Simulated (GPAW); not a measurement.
# Calculated records

```
WGe2P4 monolayer in an electric field
1.0
     3.54127    0.00000    0.00000
    -1.77064    3.06683    0.00000
     0.00000    0.00000   27.70570
P Ge W
4 2 1
Direct
  0.00000 0.00000 0.32484
  0.33333 0.66667 0.44974
  0.33333 0.66667 0.55025
  0.00000 0.00000 0.67516
  0.33333 0.66667 0.36477
  0.33333 0.66667 0.63523
  0.00000 0.00000 0.50000
# method: GPAW, PAW setups; slab in vacuum (and 2 further levels or steps)
# program: GPAW 26.7.0
# settings of one run: mode pw, cutoff 400 eV, PBE, k mesh (9, 9), fermi-dirac smearing, smearing width 0.05 eV, nbands 200, dipole on, probe 6.8 Å, vac 9 Å
# cost: 10 runs, 57 min in all on 1 thread of Arm Neoverse V2, shared host (the runs of this entry)
# notes: The layer’s cell and atoms come from the relaxation; spin-orbit coupling and temperature are left out.
# work function, upper and lower face (Fermi level placed in the gap by the smearing): 5.045 and 5.031 eV
# ionisation energy from the upper face (highest filled level on the mesh): 5.39 eV
# electron affinity from the upper face (lowest empty Kohn-Sham level on the mesh): 4.75 eV
# dipole along the normal: 9.4e-4 e Å, near the numerical noise
# induced dipole per field: 0.695 e Å per V/Å
# out-of-plane polarisability per area, α/(ε0 A): 11.6 Å
```

[Logs are printed without paths, hosts, clocks, repeated set-up lines and the standing remarks that a program may print on its own settings, such as how far it seeks lower states.]

[Hosts, paths, dates, database ids (printed as entryN), source tags and the programs' standing remarks are cut or masked in the printed files.]
